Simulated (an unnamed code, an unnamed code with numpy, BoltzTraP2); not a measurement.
# CsCuF2 (invented, alpha-NaFeO2 type): band edges, effective masses and transport, part 2 of 3

Wanted: the gap, valleys, effective masses and constant-relaxation-time transport of CsCuF2 (invented, alpha-NaFeO2 type).

unnamed code; DFT LDA, scalar-relativistic, plane waves, PAW.

So far, gap on the ground-state mesh (eV): step 2 (a first look on a coarse mesh) 0.471; step 3 (relaxing cell and atoms) 0.631; step 4 (relaxing cell and atoms, k-mesh 9×9×9, smearing width 0.02 eV) 0.650. The relaxed cell has a = 3.598, c = 16.664 Å (conventional setting).

## 5. Tight relaxation

The runs that follow take small differences, which need a base closer to rest than an ordinary relaxation gives.

File input.yaml:

```yaml
crystal:
  lattice:
    - [1.7988006549, 1.0385380423, 5.5547866452]
    - [-1.7988006549, 1.0385380423, 5.5547866452]
    - [0.0, -2.0770760847, 5.5547866452]
  atoms:
    - { symbol: Cs, position: [1.0, 0.0, 0.0] }
    - { symbol: Cu, position: [0.5, 0.5, 0.5] }
    - { symbol: F, position: [0.2183624404, 0.2183624404, 0.2183624404] }
    - { symbol: F, position: [0.7816375596, 0.7816375596, 0.7816375596] }
kpoints:
  mp_grid: { grid: [9, 9, 9] }
hamiltonian:
  xc: lda
scf:
  occupations: { method: fixed }
output:
  forces: true
  stress: true
  eigenvalues: true
relax:
  adjacent_minimum: "off"
  f_tol: 0.001
  max_steps: 60
  cell: { stress_tol: 0.01 }
```

Started as:

```
dft run input.yaml --threads 2 --pin off --max-ram 5120MiB --backend cpu --events-out ev --progress --plain --runs-dir out
```

Numbers of over 12 decimals in the logs are rounded to 6 here.

What it wrote:

```text
[...]
Crystal: 4 atoms, lattice volume = 62.262 Å³
Basis set: ecut = 420 eV, 1195 PW (Γ), FFT grids on a1−a3, a2−a3, a3
Bands: 26, of which v1, the nominal top of the filled ones, is band 21 counted from 1 (20 counted from 0)
Symmetry: 12 space group operations
[...]
k-points: 85 of 729
[...]
cell:  # Å, volume = 62.2621 Å³
    - [1.798801, 1.038538, 5.554787]
    - [-1.798801, 1.038538, 5.554787]
    - [0.0, -2.077076, 5.554787]
  atoms:
    - { symbol: Cs, position: [1.0, 5.551115123125783e-17, 0.0] }
    - { symbol: Cu, position: [0.500000, 0.500000, 0.500000] }
    - { symbol: F, position: [0.2183624404, 0.2183624404, 0.2183624404] }
    - { symbol: F, position: [0.781638, 0.781638, 0.7816375596] }
[key lines of the parts left out:]
SCF converged after 8 iterations
Free energy (F): -13648.930401 eV
Fermi energy:    9.819302 eV
P = ⅓ Tr σ = 0.0006 GPa (0.006 kbar)
```

It took 3 s on 2 threads of AMD EPYC 9R45, shared host; peak memory 0.5 GiB; 5.9 s of CPU time.

Little changed from the start: no atom moved by 0.005 Å and no cell edge by 0.1 %.

Numbers from this step:

- pressure: 6.43e-4 GPa

## 6. Bands over the whole zone

A mesh of 18×18×18 points at fixed density shows where the extrema lie and feeds the interpolation.

input.yaml, the sections that differ from step 5:

```yaml
kpoints:
  mp_grid: { grid: [9, 9, 9] }
  band_path:
    path:
      - [[0.0, 0.0, 0.0], [0.5, 0.5, 0.5], [0.81002996, 0.18997004, 0.5]]
      - [[0.5, -0.18997004, 0.18997004], [0.5, 0.0, 0.0], [0.0, 0.0, 0.0], [0.34498502, -0.34498502, 0.0]]
      - [[0.65501498, 0.0, 0.34498502], [0.5, 0.0, 0.5], [0.0, 0.0, 0.0]]
    npoints: 8
scf:
  occupations: { method: gaussian, width: 0.01 }
  n_extra_bands: 10
output:
  eigenvalues: true
  boltztrap: { nscf_kmesh: [18, 18, 18] }
checkpoint:
  read: start.run
  write: ck
  compress: false
  write_wavefunctions: false
  write_every: 100000
# crystal, hamiltonian: as in step 5
# relax: removed
```

What it wrote:

```text
[...]
Crystal: 4 atoms, lattice volume = 62.262 Å³
Basis set: ecut = 420 eV, 1195 PW (Γ), FFT grids on a1−a3, a2−a3, a3
Bands: 31, of which v1, the nominal top of the filled ones, is band 21 counted from 1 (20 counted from 0)
Symmetry: 12 space group operations
[...]
k-points: 85 of 729
[...]
Stability of the state it starts from, as read at its close in the unpolarized treatment: not read negative (Ritz values of 1 − χ₀K, real part plus size of imaginary part, from 0.87 to 0.96, by its mixing steps under the symmetry group of the SCF that read it)
[...]
SCF iter   7: F=-13648.930401 eV  HF=-13648.930401 eV  |F-HF|=0.00e0  |Δ(HF+E_count)|=  1.82e-12  Δρ=3.01e-8  dr2=3.22e-13  ethr=1.00e-12  ⟨swp⟩=1.0  Hψ=5611  notcnv=0
SCF 1 converged in 7 iterations: F = -13648.930401 eV  dr2 = 3.22e-13
[...]
NSCF: frozen V_eff on 59 k-points
[...]
SCF converged after 7 iterations
Free energy (F): -13648.930401 eV
[...]
Internal energy: -13648.930401 eV  (E = F + TS)
E sigma→0 (E₀):  -13648.930401 eV
Fermi energy:    10.144577 eV
[...]
--- Band table (eV; the first three rows and the last of 85) ---
  k-point 0: bands = [... 17 lower, 8.6952, 8.6952, 9.7916, 9.7916, 10.4696, 12.7123, 15.1567, 15.2426, ... 6 higher]
  k-point 1: bands = [... 17 lower, 8.7224, 8.7352, 9.7436, 9.7675, 10.8662, 13.0921, 14.0318, 15.6031, ... 6 higher]
  k-point 2: bands = [... 17 lower, 8.7697, 8.8235, 9.5787, 9.7088, 11.7202, 12.6172, 14.5346, 15.9742, ... 6 higher]
  k-point 84: bands = [... 17 lower, 8.7514, 8.7659, 9.7234, 9.7826, 12.0180, 12.7120, 13.7449, 14.7080, ... 6 higher]
```

It took 7.6 s on 2 threads; peak memory 0.78 GiB; 15 s of CPU time.

Electronic bands along the path, in eV, zero at the Fermi level of the run; v1 is the highest filled band, c1 the lowest empty one:

```tsv
point	v4	v3	v2	v1	c1	c2	c3	c4
Γ	-1.45	-1.45	-0.35	-0.35	0.33	2.57	5.01	5.10
halfway	-1.43	-1.43	-0.34	-0.34	0.88	2.40	4.36	5.08
T	-1.41	-1.41	-0.32	-0.32	1.91	2.09	3.36	5.06
halfway	-1.36	-1.30	-0.64	-0.47	1.94	3.83	3.93	4.56
H2	-1.25	-1.22	-0.79	-0.72	2.93	3.92	5.81	5.92
jump to H0	-1.25	-1.22	-0.79	-0.72	2.93	3.92	5.81	5.92
halfway	-1.27	-1.21	-0.81	-0.69	2.26	3.60	4.74	5.85
L	-1.33	-1.20	-0.80	-0.52	1.17	3.66	3.80	5.60
halfway	-1.37	-1.30	-0.62	-0.45	1.80	2.25	4.61	5.83
Γ	-1.45	-1.45	-0.35	-0.35	0.33	2.57	5.01	5.10
halfway	-1.30	-1.30	-0.66	-0.55	2.33	2.58	4.31	5.48
S0	-1.25	-1.22	-0.79	-0.74	3.04	3.77	5.72	6.36
jump to S2	-1.25	-1.22	-0.79	-0.74	3.04	3.77	5.72	6.36
halfway	-1.35	-1.21	-0.84	-0.60	2.11	4.07	5.08	6.84
F	-1.42	-1.22	-0.87	-0.55	1.54	3.52	5.64	7.03
halfway	-1.35	-1.31	-0.57	-0.44	1.85	2.61	4.40	5.90
Γ	-1.45	-1.45	-0.35	-0.35	0.33	2.57	5.01	5.10
```

On this path the gap is indirect, 0.65 eV, with the valence top at T and the conduction bottom at Γ. The least direct gap is 0.68 eV.

## 7. Effective masses

Central differences along 13 directions give the curvature at each extremum. Two step lengths are used, which the caption names.

input.yaml, the sections that differ from step 6:

```yaml
kpoints:
  mp_grid: { grid: [9, 9, 9] }
output:
  eigenvalues: true
  eigenstates:
    kpoints:
      - [0.0, 0.0, 0.0]
      - [0.002290304, -0.002290304, 0.0]
      - [0.001322308, 0.001322308, -0.002644615]
      - [0.007072574, 0.007072574, 0.007072574]
      - [0.002554502, -0.000684477, -0.001870025]
      - [0.000684477, -0.002554502, 0.001870025]
      - [0.006620555, 0.003381575, 0.005001065]
      - [-0.003381575, -0.006620555, -0.005001065]
      [... 151 more points cut here ...]
# crystal, hamiltonian, scf, checkpoint: as in step 6
```

What it wrote:

```text
[...]
Crystal: 4 atoms, lattice volume = 62.262 Å³
Basis set: ecut = 420 eV, 1195 PW (Γ), FFT grids on a1−a3, a2−a3, a3
Bands: 31, of which v1, the nominal top of the filled ones, is band 21 counted from 1 (20 counted from 0)
Symmetry: 12 space group operations
[...]
k-points: 85 of 729
[...]
SCF iter   7: F=-13648.930401 eV  HF=-13648.930401 eV  |F-HF|=0.00e0  |Δ(HF+E_count)|=  1.82e-12  Δρ=3.01e-8  dr2=3.22e-13  ethr=1.00e-12  ⟨swp⟩=1.0  Hψ=5611  notcnv=0
SCF 1 converged in 7 iterations: F = -13648.930401 eV  dr2 = 3.22e-13
[...]
SCF converged after 7 iterations
Free energy (F): -13648.930401 eV
[...]
Internal energy: -13648.930401 eV  (E = F + TS)
E sigma→0 (E₀):  -13648.930401 eV
Fermi energy:    10.144577 eV
[...]
--- Band table (eV; the first three rows and the last of 85) ---
  k-point 0: bands = [... 17 lower, 8.6952, 8.6952, 9.7916, 9.7916, 10.4696, 12.7123, 15.1567, 15.2426, ... 6 higher]
  k-point 1: bands = [... 17 lower, 8.7224, 8.7352, 9.7436, 9.7675, 10.8662, 13.0921, 14.0318, 15.6031, ... 6 higher]
  k-point 2: bands = [... 17 lower, 8.7697, 8.8235, 9.5787, 9.7088, 11.7202, 12.6172, 14.5346, 15.9742, ... 6 higher]
  k-point 84: bands = [... 17 lower, 8.7514, 8.7659, 9.7234, 9.7826, 12.0180, 12.7120, 13.7449, 14.7080, ... 6 higher]
```

Elapsed: 2.9 s, on 2 threads; peak memory 0.49 GiB.

This step gave:

* gap: 0.6495 eV
* least direct gap at the extrema: 0.678 eV

Principal masses from central differences at 0.008 and 0.03 1/Å; none where several bands meet, where no mass tensor could be fitted or where the gap at the point is too small for a parabola. Band extrema:

```tsv
band	point	k1	k2	k3	valleys in the zone	degeneracy	E - E_VBM (eV)	direct gap there (eV)	m1 (m_e)	m2 (m_e)	m3 (m_e)	DOS mass of one valley (m_e)	conductivity mass (m_e)	non-parabolicity (1/eV)
conduction	Γ	0	0	0	1	1	0.6495	0.678	0.456	0.456	0.524	0.478	0.477	-
conduction	L	0	0	-0.5	3	1	1.494	1.693	0.315	0.765	1.1	0.642	0.557	-
valence	T	-0.5	-0.5	-0.5	1	2	0	2.235	-	-	-	-	-	-
```

Cartesian directions of the cell. Directional masses, by row:

```tsv
band	point	branch from the edge	offset from the edge (eV)	m along 100 (m_e)	m along 010 (m_e)	m along 001 (m_e)	m along 110 (m_e)	m along 101 (m_e)	m along 011 (m_e)	m along 111 (m_e)
conduction	Γ	1	0	0.456	0.456	0.524	0.456	0.488	0.488	0.477
conduction	L	1	0	0.318	0.81	1.06	0.449	0.489	0.824	0.524
valence	T	1	0	5.07	5.01	17.1	5.07	8.76	5.6	8.86
valence	T	2	0	1.67	1.67	17.1	1.67	2.96	3.61	2.21
```

Band alignment, in eV, zero at the valence-band maximum:

```tsv
	energy (eV)
conduction Γ	0.65
conduction L	1.49
valence T	0.00
valence T	0.00
```

The refined gap is 0.649 eV, within a few meV of the value on the ground-state mesh. Spin–orbit coupling is left out, and with these heavy atoms it can move the edges and change the masses.

## 8. Transport from the interpolated bands

Boltzmann transport with one relaxation time: doping only moves the chemical potential, and τ drops out of the Seebeck and Hall coefficients.

This step: DFT LDA, scalar-relativistic, plane waves, PAW (unnamed code with numpy post-processing).

This step gave:

```yaml
hole_density_of_states_mass_at_300_k: 12.5 m_e, all valleys
electron_density_of_states_mass_at_300_k: 0.483 m_e, all valleys; rough where light
gap_used: 0.6495 eV
```

Rigid bands, constant relaxation time; rows that the mesh does not resolve are left out; y agrees with x. Transport, by row, the first 40 of 48 rows:

```tsv
T (K)	doping (cm^-3, + holes)	mu - E_VBM (eV)	S x (uV/K)	S z (uV/K)	sigma/tau x (1/(Ω m s))	sigma/tau z (1/(Ω m s))	kappa_e/tau x (W/(m K s))	kappa_e/tau z (W/(m K s))	S² sigma/tau x (W/(m K² s))	S² sigma/tau z (W/(m K² s))	R_H, B along z (cm³/C)	Lorenz number (1e-8 V²/K²)	conductivity mass (m_e)	minority/majority carriers	mean S with tau ~ 1/DOS (uV/K)
300	-1.00e21	1.321	-15	-15.2	4.60e19	4.32e19	3.35e14	3.14e14	1.04e10	9.96e9	-0.00622	2.43	0.625	7.00e-23	-4.4
300	-3.00e20	0.9721	-32.5	-33.4	1.61e19	1.49e19	1.16e14	1.07e14	1.71e10	1.66e10	-0.0208	2.39	0.537	1.70e-16	-17.9
300	-1.00e20	0.8064	-64.9	-66.4	5.81e18	5.21e18	3.94e13	3.55e13	2.45e10	2.30e10	-0.0624	2.27	0.503	3.10e-13	-42
300	-3.00e19	0.7131	-129.1	-130.3	1.80e18	1.59e18	1.11e13	9.85e12	2.99e10	2.69e10	-0.208	2.06	0.49	3.90e-11	-96.4
300	-1.00e19	0.6645	-208.5	-209.4	6.03e17	5.31e17	3.48e12	3.10e12	2.62e10	2.33e10	-0.624	1.93	0.487	7.60e-10	-169
300	-3.00e18	0.626	-306.2	-306.9	1.82e17	1.59e17	1.02e12	9.03e11	1.70e10	1.50e10	-2.08	1.87	0.486	1.10e-8	-263.2
300	-1.00e18	0.5955	-399.1	-399.8	6.05e16	5.32e16	3.36e11	2.98e11	9.64e9	8.50e9	-6.24	1.85	0.485	1.10e-7	-354.8
300	-1.00e17	0.535	-596.7	-597.4	6.06e15	5.32e15	3.34e10	2.97e10	2.16e9	1.90e9	-62.4	1.85	0.485	1.10e-5	-551.8
300	1.00e17	0.2408	997.7	948.6	6.18e14	3.48e13	2.87e9	2.80e8	6.15e8	31300000	75.6	1.58	6.66	1.10e-5	908.6
300	1.00e18	0.1812	799.5	754.6	6.17e15	3.47e14	2.73e10	1.64e9	3.95e9	1.98e8	7.57	1.48	6.66	1.10e-7	759.1
300	3.00e18	0.1528	704.9	660	1.85e16	1.04e15	8.19e10	4.89e9	9.20e9	4.53e8	2.52	1.48	6.66	1.30e-8	664.9
300	1.00e19	0.1216	601.2	556.4	6.17e16	3.46e15	2.73e11	1.63e10	2.23e10	1.07e9	0.757	1.48	6.66	1.10e-9	561.3
300	3.00e19	0.0931	506.6	462	1.85e17	1.03e16	8.20e11	4.89e10	4.75e10	2.21e9	0.253	1.48	6.67	1.30e-10	466.9
300	1.00e20	0.0614	403.3	359.4	6.14e17	3.38e16	2.73e12	1.63e11	9.98e10	4.37e9	0.0758	1.49	6.7	1.10e-11	364.1
300	3.00e20	0.0315	309.7	267.9	1.82e18	9.67e16	8.22e12	4.90e11	1.75e11	6.94e9	0.0253	1.51	6.78	1.20e-12	272
300	1.00e21	-0.0049	209.7	176.5	5.85e18	2.77e17	2.76e13	1.63e12	2.57e11	8.64e9	0.00763	1.58	7.05	8.60e-14	176.2
600	-1.00e21	1.315	-32.2	-31	4.57e19	4.28e19	6.82e14	6.18e14	4.74e10	4.12e10	-0.00623	2.46	0.63	2.90e-11	-5.3
600	-3.00e20	0.9651	-64.1	-65.5	1.60e19	1.48e19	2.18e14	2.01e14	6.56e10	6.35e10	-0.0208	2.27	0.542	8.40e-8	-37.5
600	-1.00e20	0.7926	-118.9	-121.2	5.70e18	5.14e18	7.07e13	6.44e13	8.05e10	7.56e10	-0.0625	2.08	0.511	7.00e-6	-84
600	-3.00e19	0.6828	-203.6	-205.9	1.76e18	1.57e18	2.02e13	1.83e13	7.28e10	6.64e10	-0.208	1.92	0.5	2.00e-4	-162.5
600	-1.00e19	0.6116	-291.8	-294.2	5.91e17	5.25e17	6.71e12	5.95e12	5.03e10	4.54e10	-0.623	1.89	0.497	0.0023	-248.1
600	-3.00e18	0.5455	-388.1	-393.3	1.82e17	1.62e17	2.53e12	1.83e12	2.75e10	2.50e10	-2.02	2.18	0.495	0.027	-346.2
600	-1.00e18	0.496	-449.7	-471.8	7.30e16	6.40e16	2.15e12	7.77e11	1.48e10	1.42e10	-4.98	4.02	-	0.18	-425.4
600	-1.00e17	0.4563	-443.3	-532.9	3.60e16	3.00e16	3.15e12	4.72e11	7.07e9	8.53e9	-9.56	11.1	-	0.82	-490.2
600	1.00e17	0.4463	-420.1	-547	3.06e16	2.48e16	3.58e12	4.43e11	5.40e9	7.43e9	-10.9	14.8	-	0.82	-506.5
600	1.00e18	0.407	-160.4	-585.6	1.89e16	1.19e16	5.47e12	4.82e11	4.87e8	4.07e9	-12.9	38.3	-	0.18	-569
600	3.00e18	0.359	395.6	-505.5	2.00e16	5.29e15	5.17e12	8.46e11	3.13e9	1.35e9	-3.42	41.1	5.76	0.028	-630.4
600	1.00e19	0.2981	627.7	105.8	4.98e16	3.67e15	2.39e12	1.17e12	1.96e10	41100000	0.468	9.6	8.21	0.0027	-538.8
600	3.00e19	0.2413	574.9	483	1.45e17	7.22e15	1.78e12	6.48e11	4.79e10	1.69e9	0.24	2.36	8.55	3.00e-4	23.4
600	1.00e20	0.1787	476.3	466.9	4.80e17	2.26e16	3.82e12	4.09e11	1.09e11	4.92e9	0.0751	1.36	8.61	2.70e-5	371.8
600	3.00e20	0.1208	382.4	381.9	1.43e18	6.65e16	1.09e13	7.31e11	2.09e11	9.70e9	0.0251	1.28	8.67	2.90e-6	340.7
600	1.00e21	0.0546	280	284.1	4.67e18	2.14e17	3.59e13	2.20e12	3.66e11	1.73e10	0.00747	1.29	8.85	2.40e-7	246.5
900	-1.00e21	1.301	-54.8	-47.9	4.54e19	4.19e19	1.09e15	8.89e14	1.36e11	9.62e10	-0.00622	2.57	0.637	3.00e-7	-6.3
900	-3.00e20	0.9525	-93.4	-94.6	1.58e19	1.46e19	3.10e14	2.82e14	1.37e11	1.30e11	-0.0209	2.17	0.551	9.00e-5	-57.2
900	-1.00e20	0.7684	-160.1	-162.7	5.58e18	5.07e18	1.01e14	9.08e13	1.43e11	1.34e11	-0.0624	2	0.522	0.0029	-118.6
900	-3.00e19	0.6403	-245	-251.1	1.80e18	1.62e18	3.70e13	2.79e13	1.08e11	1.02e11	-0.197	2.17	-	0.048	-203.7
900	-1.00e19	0.5667	-295.2	-317.5	8.11e17	7.17e17	2.99e13	1.29e13	7.07e10	7.23e10	-0.432	3.45	-	0.28	-272
900	-3.00e18	0.5315	-302.8	-351.1	5.49e17	4.73e17	3.41e13	9.21e12	5.03e10	5.83e10	-0.622	5.47	-	0.67	-306.8
900	-1.00e18	0.5209	-299.9	-361.1	4.90e17	4.17e17	3.63e13	8.44e12	4.40e10	5.43e10	-0.688	6.45	-	0.88	-317.5
900	-1.00e17	0.5161	-297.4	-365.6	4.65e17	3.93e17	3.75e13	8.15e12	4.12e10	5.26e10	-0.718	6.97	-	0.99	-322.3
```

Mean of the diagonal. Table of Seebeck coefficient by p-type doping:

```tsv
p-type doping (cm^-3)	300 K (μV/K)	600 K (μV/K)	900 K (μV/K)
1.0e17	981	-462	-320
1.0e18	785	-302	-319
3.0e18	690	95.3	-315
1.0e19	586	454	-277
3.0e19	492	544	-73.3
1.0e20	389	473	227
3.0e20	296	382	356
1.0e21	199	281	311
```

The density of states has structure finer than the step of the table below, so its rows give means over 0.1 eV, whole bins alone (the curve runs from -1.5 to 2.14 eV). Peaks (eV: height): -1.34: 10.2, -1.04: 21.3, -0.90: 29.0, -0.48: 15.3, -0.22: 13.4.

Density of states against energy, zero at the valence-band maximum; means over each step:

```tsv
energy (eV)	density of states (states/eV/cell)
-1.4	3.65
-1.3	9.20
-1.2	6.33
-1.1	7.35
-1.0	18.3
-0.9	14.9
-0.8	0
-0.7	0
-0.6	0.0685
-0.5	8.52
-0.4	6.79
-0.3	7.13
-0.2	10.3
-0.1	5.69
0.0	1.52
0.1	0
0.2	0
0.3	0
0.4	0
0.5	0
0.6	6.5e-4
0.7	0.0302
0.8	0.0568
0.9	0.0779
1.0	0.0966
1.1	0.116
1.2	0.134
1.3	0.155
1.4	0.178
1.5	0.271
1.6	0.490
1.7	0.689
1.8	0.972
1.9	1.37
2.0	1.56
```

The hot, lightly doped rows show conduction by both carriers. Its onset is set by the gap, which a semilocal level does not get right.

Settings: bands on 18×18×18 points, 3240 star functions (5 a point), sums on 120×120×120; no shift of the gap.

The thermal density-of-states mass of electrons, 0.48 mₑ, agrees with 0.48 mₑ from the curvature and the valley count.

[end of part 2 of 3]

[Launcher and loader lines and one remark on files are left out of these logs.]

[Logs are printed without paths, hosts, clocks, repeated set-up lines and the standing remarks that a program may print on its own settings, such as how far it seeks lower states.]

[Hosts, paths, dates, database ids (printed as entryN), source tags and the programs' standing remarks are cut or masked in the printed files.]
